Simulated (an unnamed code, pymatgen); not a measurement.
## Powder patterns of MoBrN with pymatgen

Wanted: positions, intensities and indices of the lines of MoBrN. The structure is made up (other elements in a known structure type) and was relaxed with DFT (PBE) in that symmetry; it need not be stable.

Library: pymatgen 2026.9.24; kinematic powder X-ray diffraction, neutral independent atoms without anomalous dispersion, Lorentz-polarisation factor of an unpolarised beam without monochromator.

## Run 1: Cu Kα (mean) X-rays, λ = 1.54184 Å

run.py:

```python
from pymatgen.analysis.diffraction.xrd import XRDCalculator
from pymatgen.core import Lattice, Structure

s = Structure.from_spacegroup(
    "R-3m", Lattice.hexagonal(3.50796, 31.93716),
    ["Mo", "Br", "N"],
    [[1/3, 2/3, 0.79604],
     [2/3, 1/3, 0.73542],
     [1/3, 2/3, 0.86018]], tol=1e-3)
print(s.composition.formula, "|", len(s), "sites | density %.3f g/cm^3" % s.density)
calc = XRDCalculator(wavelength="CuKa", debye_waller_factors={"Mo": 1.22, "Br": 1.23, "N": 1.48})
pat = calc.get_pattern(s, two_theta_range=(10, 60))
from math import pi
print("  2theta        Q        d        I  hkl")
for tt, d, i, hkls in zip(pat.x, pat.d_hkls, pat.y, pat.hkls):
    if i >= 0.1:
        print(f"{tt:8.3f} {2 * pi / d:8.4f} {d:8.4f} {i:8.2f}  " + " ".join("(" + " ".join(map(str, h["hkl"])) + ")x%d" % h["multiplicity"] for h in hkls))
```

```console
$ python run.py
```

```text
Mo6 Br6 N6 | 18 sites | density 5.557 g/cm^3
  2theta        Q        d        I  hkl
  16.655   1.1804   5.3229    14.10  (0 0 0 6)x2
  25.095   1.7706   3.5486     0.29  (0 0 0 9)x2
  29.536   2.0775   3.0243     0.14  (1 0 -1 1)x12
  29.940   2.1053   2.9845     0.58  (1 0 -1 2)x12
  31.508   2.2129   2.8394   100.00  (1 0 -1 4)x12
  32.640   2.2902   2.7435     4.65  (1 0 -1 5)x12
  33.676   2.3608   2.6614     4.12  (0 0 0 12)x2
  35.501   2.4848   2.5287    31.06  (1 0 -1 7)x12
  37.191   2.5990   2.4176    24.33  (1 0 -1 8)x12
  41.003   2.8545   2.2012     7.86  (1 0 -1 10)x12
  42.456   2.9510   2.1291    17.67  (0 0 0 15)x2
  43.097   2.9935   2.0990    34.74  (1 0 -1 11)x12
  47.603   3.2892   1.9103     1.81  (1 0 -1 13)x12
  49.999   3.4444   1.8242     0.48  (1 0 -1 14)x12
  51.506   3.5412   1.7743     0.74  (0 0 0 18)x2
  52.147   3.5822   1.7540    29.52  (2 -1 -1 0)x6
  52.904   3.6305   1.7306     5.91  (2 -1 -1 3)x12
  55.049   3.7664   1.6682     0.33  (1 0 -1 16)x12
  55.132   3.7717   1.6659     3.11  (2 -1 -1 6)x12
  57.695   3.9323   1.5978     2.79  (1 0 -1 17)x12
  58.719   3.9959   1.5724     0.13  (2 -1 -1 9)x12
```

It took 1.4 s on 4 threads of Arm Neoverse V2 (shared host), peak memory 0.2 GiB.

21 lines are printed; the strongest is 104 at 31.51° (d = 2.839 Å).

## Run 2: Cu Kα (mean) X-rays, λ = 1.54184 Å

Changes to run.py:

```diff
@@ -7 +7 @@
-    [[1/3, 2/3, 0.79604],
+    [[1/3, 2/3, 0.79488],
```

```console
$ python run.py
```

```text
Mo6 Br6 N6 | 18 sites | density 5.557 g/cm^3
  2theta        Q        d        I  hkl
  16.655   1.1804   5.3229    16.78  (0 0 0 6)x2
  29.536   2.0775   3.0243     0.16  (1 0 -1 1)x12
  29.940   2.1053   2.9845     0.73  (1 0 -1 2)x12
  31.508   2.2129   2.8394   100.00  (1 0 -1 4)x12
  32.640   2.2902   2.7435     3.94  (1 0 -1 5)x12
  33.676   2.3608   2.6614     4.43  (0 0 0 12)x2
  35.501   2.4848   2.5287    29.27  (1 0 -1 7)x12
  37.191   2.5990   2.4176    24.78  (1 0 -1 8)x12
  41.003   2.8545   2.2012     9.57  (1 0 -1 10)x12
  42.456   2.9510   2.1291    16.76  (0 0 0 15)x2
  43.097   2.9935   2.0990    32.85  (1 0 -1 11)x12
  47.603   3.2892   1.9103     2.62  (1 0 -1 13)x12
  49.999   3.4444   1.8242     0.96  (1 0 -1 14)x12
  51.506   3.5412   1.7743     0.44  (0 0 0 18)x2
  52.147   3.5822   1.7540    29.42  (2 -1 -1 0)x6
  52.904   3.6305   1.7306     5.63  (2 -1 -1 3)x12
  55.049   3.7664   1.6682     0.47  (1 0 -1 16)x12
  55.132   3.7717   1.6659     3.67  (2 -1 -1 6)x12
  57.695   3.9323   1.5978     3.74  (1 0 -1 17)x12
```

It took 1.3 s on 4 threads of Arm Neoverse V2, on a shared host, peak memory 0.2 GiB.

19 lines are printed; the strongest is 104 at 31.51° (d = 2.839 Å), with the Mo site 1 moved along a free direction, symmetry kept, shift (Å) = 0.0371.

## Run 3: Cu Kα (mean) X-rays, λ = 1.54184 Å

Changes to run.py:

```diff
@@ -7 +7 @@
-    [[1/3, 2/3, 0.79488],
+    [[1/3, 2/3, 0.79372],
```

```console
$ python run.py
```

```text
Mo6 Br6 N6 | 18 sites | density 5.557 g/cm^3
  2theta        Q        d        I  hkl
  16.655   1.1804   5.3229    19.71  (0 0 0 6)x2
  29.536   2.0775   3.0243     0.19  (1 0 -1 1)x12
  29.940   2.1053   2.9845     0.90  (1 0 -1 2)x12
  31.508   2.2129   2.8394   100.00  (1 0 -1 4)x12
  32.640   2.2902   2.7435     3.32  (1 0 -1 5)x12
  33.676   2.3608   2.6614     4.66  (0 0 0 12)x2
  35.501   2.4848   2.5287    27.46  (1 0 -1 7)x12
  37.191   2.5990   2.4176    25.09  (1 0 -1 8)x12
  41.003   2.8545   2.2012    11.47  (1 0 -1 10)x12
  42.456   2.9510   2.1291    15.70  (0 0 0 15)x2
  43.097   2.9935   2.0990    30.81  (1 0 -1 11)x12
  47.603   3.2892   1.9103     3.51  (1 0 -1 13)x12
  49.999   3.4444   1.8242     1.63  (1 0 -1 14)x12
  51.506   3.5412   1.7743     0.21  (0 0 0 18)x2
  52.147   3.5822   1.7540    29.35  (2 -1 -1 0)x6
  52.904   3.6305   1.7306     5.35  (2 -1 -1 3)x12
  55.049   3.7664   1.6682     0.58  (1 0 -1 16)x12
  55.132   3.7717   1.6659     4.27  (2 -1 -1 6)x12
  57.695   3.9323   1.5978     4.77  (1 0 -1 17)x12
```

Run time: 1.4 s on 4 threads of Arm Neoverse V2, on a shared host, peak memory 0.2 GiB.

19 lines are printed; the strongest is 104 at 31.51° (d = 2.839 Å), with the Mo site 1 moved along a free direction, symmetry kept, shift (Å) = 0.0741.

## Run 4: Cu Kα (mean) X-rays, λ = 1.54184 Å

Changes to run.py:

```diff
@@ -7 +7 @@
-    [[1/3, 2/3, 0.79372],
+    [[1/3, 2/3, 0.7914],
```

```console
$ python run.py
```

```text
Mo6 Br6 N6 | 18 sites | density 5.557 g/cm^3
  2theta        Q        d        I  hkl
  16.655   1.1804   5.3229    26.39  (0 0 0 6)x2
  25.095   1.7706   3.5486     0.21  (0 0 0 9)x2
  29.536   2.0775   3.0243     0.26  (1 0 -1 1)x12
  29.940   2.1053   2.9845     1.30  (1 0 -1 2)x12
  31.508   2.2129   2.8394   100.00  (1 0 -1 4)x12
  32.640   2.2902   2.7435     2.28  (1 0 -1 5)x12
  33.676   2.3608   2.6614     4.82  (0 0 0 12)x2
  35.501   2.4848   2.5287    23.80  (1 0 -1 7)x12
  37.191   2.5990   2.4176    25.30  (1 0 -1 8)x12
  41.003   2.8545   2.2012    15.88  (1 0 -1 10)x12
  42.456   2.9510   2.1291    13.26  (0 0 0 15)x2
  43.097   2.9935   2.0990    26.44  (1 0 -1 11)x12
  47.603   3.2892   1.9103     5.46  (1 0 -1 13)x12
  49.999   3.4444   1.8242     3.53  (1 0 -1 14)x12
  52.147   3.5822   1.7540    29.31  (2 -1 -1 0)x6
  52.904   3.6305   1.7306     4.82  (2 -1 -1 3)x12
  55.049   3.7664   1.6682     0.66  (1 0 -1 16)x12
  55.132   3.7717   1.6659     5.65  (2 -1 -1 6)x12
  57.695   3.9323   1.5978     6.89  (1 0 -1 17)x12
```

Time and hardware: 1.3 s on 4 threads of Arm Neoverse V2 (shared host), peak memory 0.2 GiB.

19 lines are printed; the strongest is 104 at 31.51° (d = 2.839 Å), with the Mo site 1 moved along a free direction, symmetry kept, shift (Å) = 0.1483.

**Reading.** The cell of run 1 is trigonal, R-3m. All indices obey -h+k+l=3n, so the lattice is rhombohedrally centred (R). The space group sets no further condition on zones or rows. Absences alone leave R3, R-3, R32, R3m and R-3m; intensities must choose among them. pymatgen writes hexagonal indices with four numbers and prints one member of each family of equal d, which need not be the member that the centring allows; its multiplicities count absent members too.

[Logs are printed without paths, hosts, clocks, repeated set-up lines and the standing remarks that a program may print on its own settings, such as how far it seeks lower states.]

[A formula made up here can match a known compound.]
